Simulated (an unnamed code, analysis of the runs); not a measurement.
# Scatterers in a linear Ta chain, part 2 of 2

Aim: how strongly do single defects scatter electrons in this chain?

unnamed code; DFT PBEsol, plane waves, PAW; relaxation of a chain's period (the session's first sound run).

So far. Step 6 (Relaxation of the scattering region, 12 atoms): The largest force component on a free atom ends at 0.026 eV/Å, under the limit of 0.03. The first Ti ends nearest to Ta at 2.03 Å and Ta at 2.68 Å; its sphere holds +0.27 μB.

In doubt: warnings of the run leave room for a lower electronic state, so energies may not be the lowest and differences between runs may mislead.

### Step 8. Relaxing the junction, 13 atoms

This step: DFT PBEsol, plane waves, PAW; relaxation of a junction in a chain, ends held (unnamed code).

System of this step: linear Ta chain, S set into the chain. The cell holds 13 atoms: 12 Ta and 1 S. Cell: a = 7.500 Å, b = 7.500 Å, c = 30.771 Å, α = 90.0°, β = 90.0°, γ = 90.0°. Regions: held atoms, 7 atoms (7 Ta); free atoms, 6 atoms (5 Ta and 1 S). Vacuum lies along a and b. The structure's axis is c.

6 atoms at the defect are free to relax, while 7 stay where the perfect chain has them, so that the ends still repeat as a lead.

input.yaml

```yaml
crystal:
  lattice:
    - [7.5, 0.0, 0.0]
    - [0.0, 7.5, 0.0]
    - [0.0, 0.0, 30.7707803683]
  atoms:
    - { symbol: Ta, position: [0.5, 0.5, 0.0], spin: 0.47 }
    - { symbol: Ta, position: [0.5, 0.5, 0.077746323], spin: 0.47 }
    - { symbol: Ta, position: [0.5, 0.5, 0.155492646], spin: 0.47 }
    - { symbol: Ta, position: [0.5, 0.5, 0.233238969], spin: 0.47 }
    - { symbol: Ta, position: [0.5, 0.5, 0.310985292], spin: 0.47 }
    - { symbol: Ta, position: [0.5, 0.5, 0.388731615], spin: 0.47 }
    - { symbol: Ta, position: [0.5, 0.5, 0.466477938], spin: 0.47 }
    - { symbol: Ta, position: [0.5, 0.5, 0.611268385], spin: 0.47 }
    - { symbol: Ta, position: [0.5, 0.5, 0.689014708], spin: 0.47 }
    - { symbol: Ta, position: [0.5, 0.5, 0.766761031], spin: 0.47 }
    - { symbol: Ta, position: [0.5, 0.5, 0.844507354], spin: 0.47 }
    - { symbol: Ta, position: [0.5, 0.5, 0.922253677], spin: 0.47 }
    - { symbol: S, position: [0.5, 0.5, 0.551379912] }
magnetization:
  spin_polarized: true
kpoints:
  mp_grid: { grid: [1, 1, 2] }
scf:
  occupations: { method: fermi_dirac, width: 0.05 }
hamiltonian:
  xc: pbesol
relax:
  constraints: [{ sites: [0, 1, 2, 3, 9, 10, 11] }]
  f_tol: 0.03
  max_steps: 40
```

Started as:

```bash
$ dft run input.yaml --threads 4 --pin off --max-ram 8192MiB --backend cpu --events-out ev --progress --plain --runs-dir out
```

Run time: 3.8 min. Hardware: 4 threads of Arm Neoverse V2, shared host; peak memory 3.3 GiB; 14 min of CPU time.

The steps of the relaxation:

| step | energy less that of the first step (eV) | largest force component (eV/Å) |
| --- | --- | --- |
| 1 | 0.0000 | 17.8581 |
| 2 | -2.9190 | 2.8551 |
| 3 | -3.3562 | 1.6541 |
| 4 | -3.5217 | 1.0730 |
| 5 | -3.4945 | 1.6614 |
| 6 | -3.5664 | 0.0627 |
| 7 | -3.5593 | 0.2345 |
| 8 | -3.5670 | 0.0061 |

Relaxation steps 5, 7 were tried and not accepted.

Forces are held to the 8 operations that the run works with; a distortion that breaks them can't arise in this run.

The atoms that moved most (Å):

| atom | dx | dy | dz | length |
| --- | --- | --- | --- | --- |
| S13 | 0.000 | 0.000 | -0.437 | 0.437 |
| Ta5 | 0.000 | 0.000 | -0.188 | 0.188 |
| Ta9 | 0.000 | 0.000 | -0.181 | 0.181 |
| Ta7 | 0.000 | 0.000 | -0.140 | 0.140 |
| Ta6 | 0.000 | 0.000 | 0.101 | 0.101 |
| Ta8 | 0.000 | 0.000 | 0.036 | 0.036 |

Numbers from this step:

```yaml
energy_at_zero_smearing: -118498.8568 eV
total_moment: 4.038 μB
absolute_moment: 10.91 μB
```

Site moment by atom:

| atom | site moment (μB) |
| --- | --- |
| Ta1 | 0.398 |
| Ta2 | -0.313 |
| Ta3 | -0.332 |
| Ta4 | 0.244 |
| Ta5 | 0.444 |
| Ta6 | 0.340 |
| Ta7 | 0.414 |
| Ta8 | 0.442 |
| Ta9 | 0.298 |
| Ta10 | -0.527 |
| Ta11 | -0.293 |
| Ta12 | 0.269 |
| S13 | -0.022 |

The largest force component on a free atom ends at 0.006 eV/Å, under the limit of 0.03. S ends nearest to Ta at 2.31 Å and Ta at 2.32 Å.

### Step 9. Transmission between the leads, 13 atoms

This step: DFT PBEsol, plane waves, PAW; transmission of a junction in a chain (unnamed code).

input.yaml

```yaml
crystal:
  lattice:
    - [7.5, 0.0, 0.0]
    - [0.0, 7.5, 0.0]
    - [0.0, 0.0, 30.7707803683]
  atoms:
    - { symbol: Ta, position: [0.5, 0.5, 0.0], spin: 0.47 }
    - { symbol: Ta, position: [0.5, 0.5, 0.077746323], spin: 0.47 }
    - { symbol: Ta, position: [0.5, 0.5, 0.155492646], spin: 0.47 }
    - { symbol: Ta, position: [0.5, 0.5, 0.233238969], spin: 0.47 }
    - { symbol: Ta, position: [0.5, 0.5, 0.3048600066], spin: 0.44 }
    - { symbol: Ta, position: [0.5, 0.5, 0.3920202693], spin: 0.34 }
    - { symbol: Ta, position: [0.5, 0.5, 0.4619378172], spin: 0.41 }
    - { symbol: Ta, position: [0.5, 0.5, 0.6124303567], spin: 0.44 }
    - { symbol: Ta, position: [0.5, 0.5, 0.6831433047], spin: 0.3 }
    - { symbol: Ta, position: [0.5, 0.5, 0.766761031], spin: 0.47 }
    - { symbol: Ta, position: [0.5, 0.5, 0.844507354], spin: 0.47 }
    - { symbol: Ta, position: [0.5, 0.5, 0.922253677], spin: 0.47 }
    - { symbol: S, position: [0.5, 0.5, 0.5371684941] }
magnetization:
  spin_polarized: true
kpoints:
  mp_grid: { grid: [1, 1, 4] }
scf:
  occupations: { method: fermi_dirac, width: 0.05 }
hamiltonian:
  xc: pbesol
output:
  transmission:
    e_range: [-2, 2]
    de: 0.035
    kmesh: [1, 1]
    reduced_basis: true
    leads: [[11, 0]]
  dos: { projected: true, e_range: [-4, 3] }
  write_potential: true
  write_density: true
  volumetric_format: npy
```

It took 2.5 min on 4 threads; peak memory 3.4 GiB.

Numbers from this step:

* energy at zero smearing: -118498.8552 eV
* total moment: 3.913 μB
* absolute moment: 10.89 μB
* transmission at the energy nearest the Fermi level, spin up: 0.4447
* transmission at the energy nearest the Fermi level, spin down: 0.5038
* channels at the energy nearest the Fermi level, spin down: 4
* step of the lead's Hamiltonian: 178.4 meV
* conductance of the junction: 0.4745 G₀

Table of transmission by energy, zero at the Fermi level:

| energy (eV) | spin up | spin down |
| --- | --- | --- |
| -2.00 | 1.87 | 0.306 |
| -1.90 | 1.50 | 0.417 |
| -1.79 | 1.33 | 0.304 |
| -1.69 | 1.45 | 0.597 |
| -1.58 | 1.67 | 0.988 |
| -1.48 | 1.98 | 1.58 |
| -1.37 | 2.28 | 1.73 |
| -1.33 | 2.30 | 1.72 |
| -1.23 | 1.95 | 1.78 |
| -1.12 | 1.36 | 1.97 |
| -1.02 | 0.948 | 2.14 |
| -0.92 | 0.722 | 1.89 |
| -0.81 | 0.604 | 1.41 |
| -0.70 | 0.541 | 1.04 |
| -0.60 | 0.506 | 0.820 |
| -0.49 | 0.485 | 0.691 |
| -0.39 | 0.472 | 0.614 |
| -0.28 | 0.505 | 0.565 |
| -0.18 | 0.453 | 0.533 |
| -0.07 | 0.447 | 0.513 |
| -0.01 | 0.445 | 0.504 |
| 0.07 | 0.444 | 0.498 |
| 0.17 | 0.447 | 0.496 |
| 0.28 | 0.460 | 0.501 |
| 0.38 | 0.487 | 0.517 |
| 0.48 | 0.541 | 0.596 |
| 0.59 | 0.640 | 0.624 |
| 0.69 | 0.802 | 0.609 |
| 0.80 | 0.996 | 0.627 |
| 0.91 | 1.12 | 0.664 |
| 1.01 | 1.16 | 0.718 |
| 1.11 | 1.18 | 0.802 |
| 1.22 | 1.23 | 0.965 |
| 1.29 | 1.38 | 1.20 |
| 1.36 | 0.848 | 1.64 |
| 1.47 | 0.851 | 2.19 |
| 1.57 | 1.27 | 0.964 |
| 1.68 | 0.704 | 0.921 |
| 1.78 | 0.918 | 1.06 |
| 1.89 | 0.663 | 1.11 |
| 1.99 | 0.421 | 1.13 |

Table of open channels of the lead by energy, zero at the Fermi level:

| energy (eV) | spin up | spin down |
| --- | --- | --- |
| -2.000 | 4 | 3 |
| -1.790 | 4 | 3 |
| -1.615 | 4 | 3 |
| -1.405 | 4 | 4 |
| -1.195 | 4 | 4 |
| -0.985 | 4 | 4 |
| -0.810 | 4 | 4 |
| -0.600 | 6 | 4 |
| -0.390 | 6 | 4 |
| -0.215 | 6 | 4 |
| -0.005 | 6 | 4 |
| 0.205 | 6 | 6 |
| 0.415 | 6 | 6 |
| 0.590 | 6 | 6 |
| 0.800 | 6 | 6 |
| 1.010 | 6 | 6 |
| 1.185 | 6 | 6 |
| 1.395 | 4 | 6 |
| 1.605 | 4 | 6 |
| 1.815 | 1 | 6 |

Projected DOS an atom over height of the atomic layer and energy from the Fermi level. Layers: Ta Ta Ta Ta Ta Ta Ta S Ta Ta Ta Ta Ta (hydrogen named only where alone); broadened by a Gaussian of 0.15 eV, since few k-points sample the long cell.

Ten even steps from '_' (0.02 states/eV) to '@' (4.78 states/eV), each cell a mean:
```
--==..----..::__::....==::
==++--====::--__--::==++::
======::++::--__++--**==--
----==::======__==--++----
++**##--**--==__==--##++**
++++++::--....__::..++--++
--::++--==----__========++
++==**++##++++__**++%%++++
======::--::::__::..==::--
::::......--::....::..::..
::--..::::==--..::--..--::
::--..::::==::..::--::--::
----::--::--::..::==------
--::--==------__--==::----
--::--==----::__::----====
----====--::______......--
..........________________
..______......##......____
________....::@@::..______
______________::__________
____......__________....__
__________________________
```
Columns: height of the atomic layer (Å) from 0 to 28.4 (not evenly spaced); rows upwards: energy from the Fermi level (eV) from -3.98 to 1.47.

Site moment by atom:

| atom | site moment (μB) |
| --- | --- |
| Ta1 | 0.485 |
| Ta2 | 0.429 |
| Ta3 | 0.319 |
| Ta4 | -0.225 |
| Ta5 | -0.381 |
| Ta6 | 0.320 |
| Ta7 | 0.410 |
| Ta8 | 0.435 |
| Ta9 | 0.297 |
| Ta10 | -0.484 |
| Ta11 | -0.289 |
| Ta12 | 0.227 |
| S13 | -0.020 |

By hand: the program gives 6.5355 × 10^13 S/m² over the cell's cross-section of 56.25 Å² = 5.625 × 10^-19 m², so one cell conducts 3.676 × 10^-5 S. Divided by G0 = 2e²/h = 7.748 × 10^-5 S this is 0.474 G0, a resistance of 27.2 kΩ.

The conductance is 0.474 G₀, with 6 spin-up and 4 spin-down channels open in the lead. The lead's Hamiltonian steps by 178.4 meV, which the program calls too much for a lead.

### Step 10. Landauer integrals

This step: Landauer integrals over the computed T(E), interpolated linearly between its energies (analysis of the runs above).

Conductance and thermopower are moments of T(E) over the thermal window; sliding the window along E stands for a gate that leaves T(E) rigid.

This step gave:

- conductance at 300 K, interpolated from T(E): 0.4745 G₀
- thermopower at 300 K: 0.9333 μV/K
- Lorenz number over L0: 1.003
- spin polarisation of the transmission: -6.197 %

T(E) held rigid; rough near sharp steps of T(E). The conductance at 300 K by shift of the leads' level:

| shift of the leads' level (eV) | conductance at 300 K (G₀) |
| --- | --- |
| -1.6 | 1.30 |
| -1.4 | 1.94 |
| -1.2 | 1.80 |
| -1.0 | 1.50 |
| -0.8 | 0.993 |
| -0.6 | 0.669 |
| -0.4 | 0.550 |
| -0.2 | 0.499 |
| 0.0 | 0.475 |
| 0.2 | 0.474 |
| 0.4 | 0.514 |
| 0.6 | 0.639 |
| 0.8 | 0.809 |
| 1.0 | 0.937 |
| 1.2 | 1.08 |
| 1.4 | 1.37 |
| 1.6 | 1.01 |

T(E) held rigid; rough near sharp steps of T(E). Thermopower at 300 K against shift of the leads' level:

| shift of the leads' level (eV) | thermopower at 300 K (μV/K) |
| --- | --- |
| -1.65 | -18.0 |
| -1.55 | -18.6 |
| -1.45 | -10.8 |
| -1.40 | -5.64 |
| -1.30 | 3.16 |
| -1.20 | 7.29 |
| -1.10 | 6.25 |
| -1.05 | 6.72 |
| -0.95 | 12.5 |
| -0.85 | 17.5 |
| -0.75 | 16.6 |
| -0.65 | 12.6 |
| -0.60 | 10.5 |
| -0.50 | 7.15 |
| -0.40 | 3.81 |
| -0.30 | 3.75 |
| -0.20 | 3.55 |
| -0.15 | 2.38 |
| -0.05 | 1.34 |
| 0.05 | 0.515 |
| 0.15 | -0.453 |
| 0.20 | -1.05 |
| 0.30 | -2.75 |
| 0.40 | -6.42 |
| 0.50 | -8.81 |
| 0.60 | -6.89 |
| 0.65 | -8.09 |
| 0.75 | -9.18 |
| 0.85 | -6.69 |
| 0.95 | -4.04 |
| 1.05 | -3.84 |
| 1.10 | -4.85 |
| 1.20 | -8.98 |
| 1.30 | -5.11 |
| 1.40 | -10.0 |
| 1.45 | -1.22 |
| 1.55 | 22.9 |
| 1.65 | 12.8 |

The two levels move by half the bias each and T(E) is held rigid. The current from the zero-bias T(E) by bias:

| bias (V) | current from the zero-bias T(E) (μA) |
| --- | --- |
| 0.000 | 0 |
| 0.100 | 3.68 |
| 0.200 | 7.37 |
| 0.300 | 11.1 |
| 0.400 | 14.8 |
| 0.500 | 18.6 |
| 0.600 | 22.5 |
| 0.700 | 26.5 |
| 0.800 | 30.6 |
| 0.900 | 34.8 |
| 1.000 | 39.2 |
| 1.100 | 43.9 |
| 1.200 | 48.8 |
| 1.300 | 54.0 |
| 1.400 | 59.7 |
| 1.500 | 65.7 |
| 1.600 | 72.4 |
| 1.700 | 79.7 |
| 1.800 | 87.7 |
| 1.900 | 96.3 |
| 2.000 | 106 |

By hand, Mott's formula: S = −(π²k²T/3e) d ln T/dE, and π²k²T/3e = 7.33 μV/K × eV at 300 K. The computed T is 0.960 at -0.075 eV and 0.942 at +0.065 eV (both spins added), so d ln T/dE ≈ -0.133 per eV and S ≈ 0.976 μV/K, against 0.933 from the integrals.

The thermopower is 0.933 μV/K. The Lorenz ratio is 1.00, where the Wiedemann-Franz law gives 1. Moving the level by up to 0.1 eV either way gives 0.059 to 1.8 μV/K.

### Step 11. Outcome

```yaml
conductance_of_the_perfect_wire: 5.52 G₀
conductance_s_set_into_the_chain: 0.474 G₀
thermopower_s_set_into_the_chain: 0.933 μV/K
```

**Reading.** Summed over the computed window, 20 % of the lead's open channels pass the defect; the conductance at 300 K is 0.474 G₀. With S set into the chain, 9 % of the conductance of that run's own lead (5.09 G₀) is left, so it blocks most of the current. The transmission with HH set into the chain was not obtained (crashed). The transmission with two Ta replaced by Ti, 2 periods apart was not obtained (crashed). Transport is coherent and elastic here: the atoms are frozen, so scattering by vibrations plays no part. The free region is short: held atoms still bear up to 3.4 eV/Å after a relaxation, and in that cell it isn't centred on the defect. Spin-orbit coupling is left out, which matters for the bands of heavy atoms. No search over magnetic orders was made; another may lie lower. In 1 run the program finds the step of the lead's Hamiltonian too large, so longer leads may change the transmission. The program warns that another magnetic order came up in at least one run, so relaxation and transmission may not share one magnetic state, and it may not be the lowest. For the perfect chain only parallel moments were started; its antiparallel and spiral orders were not tested. The lead's cell of one atom keeps the chain straight and evenly spaced; a zigzag or dimerised form may lie lower.

[Logs are printed without paths, hosts, clocks, repeated set-up lines and the standing remarks that a program may print on its own settings, such as how far it seeks lower states.]

[Hosts, paths, dates, database ids (printed as entryN), source tags and the programs' standing remarks are cut or masked in the printed files.]
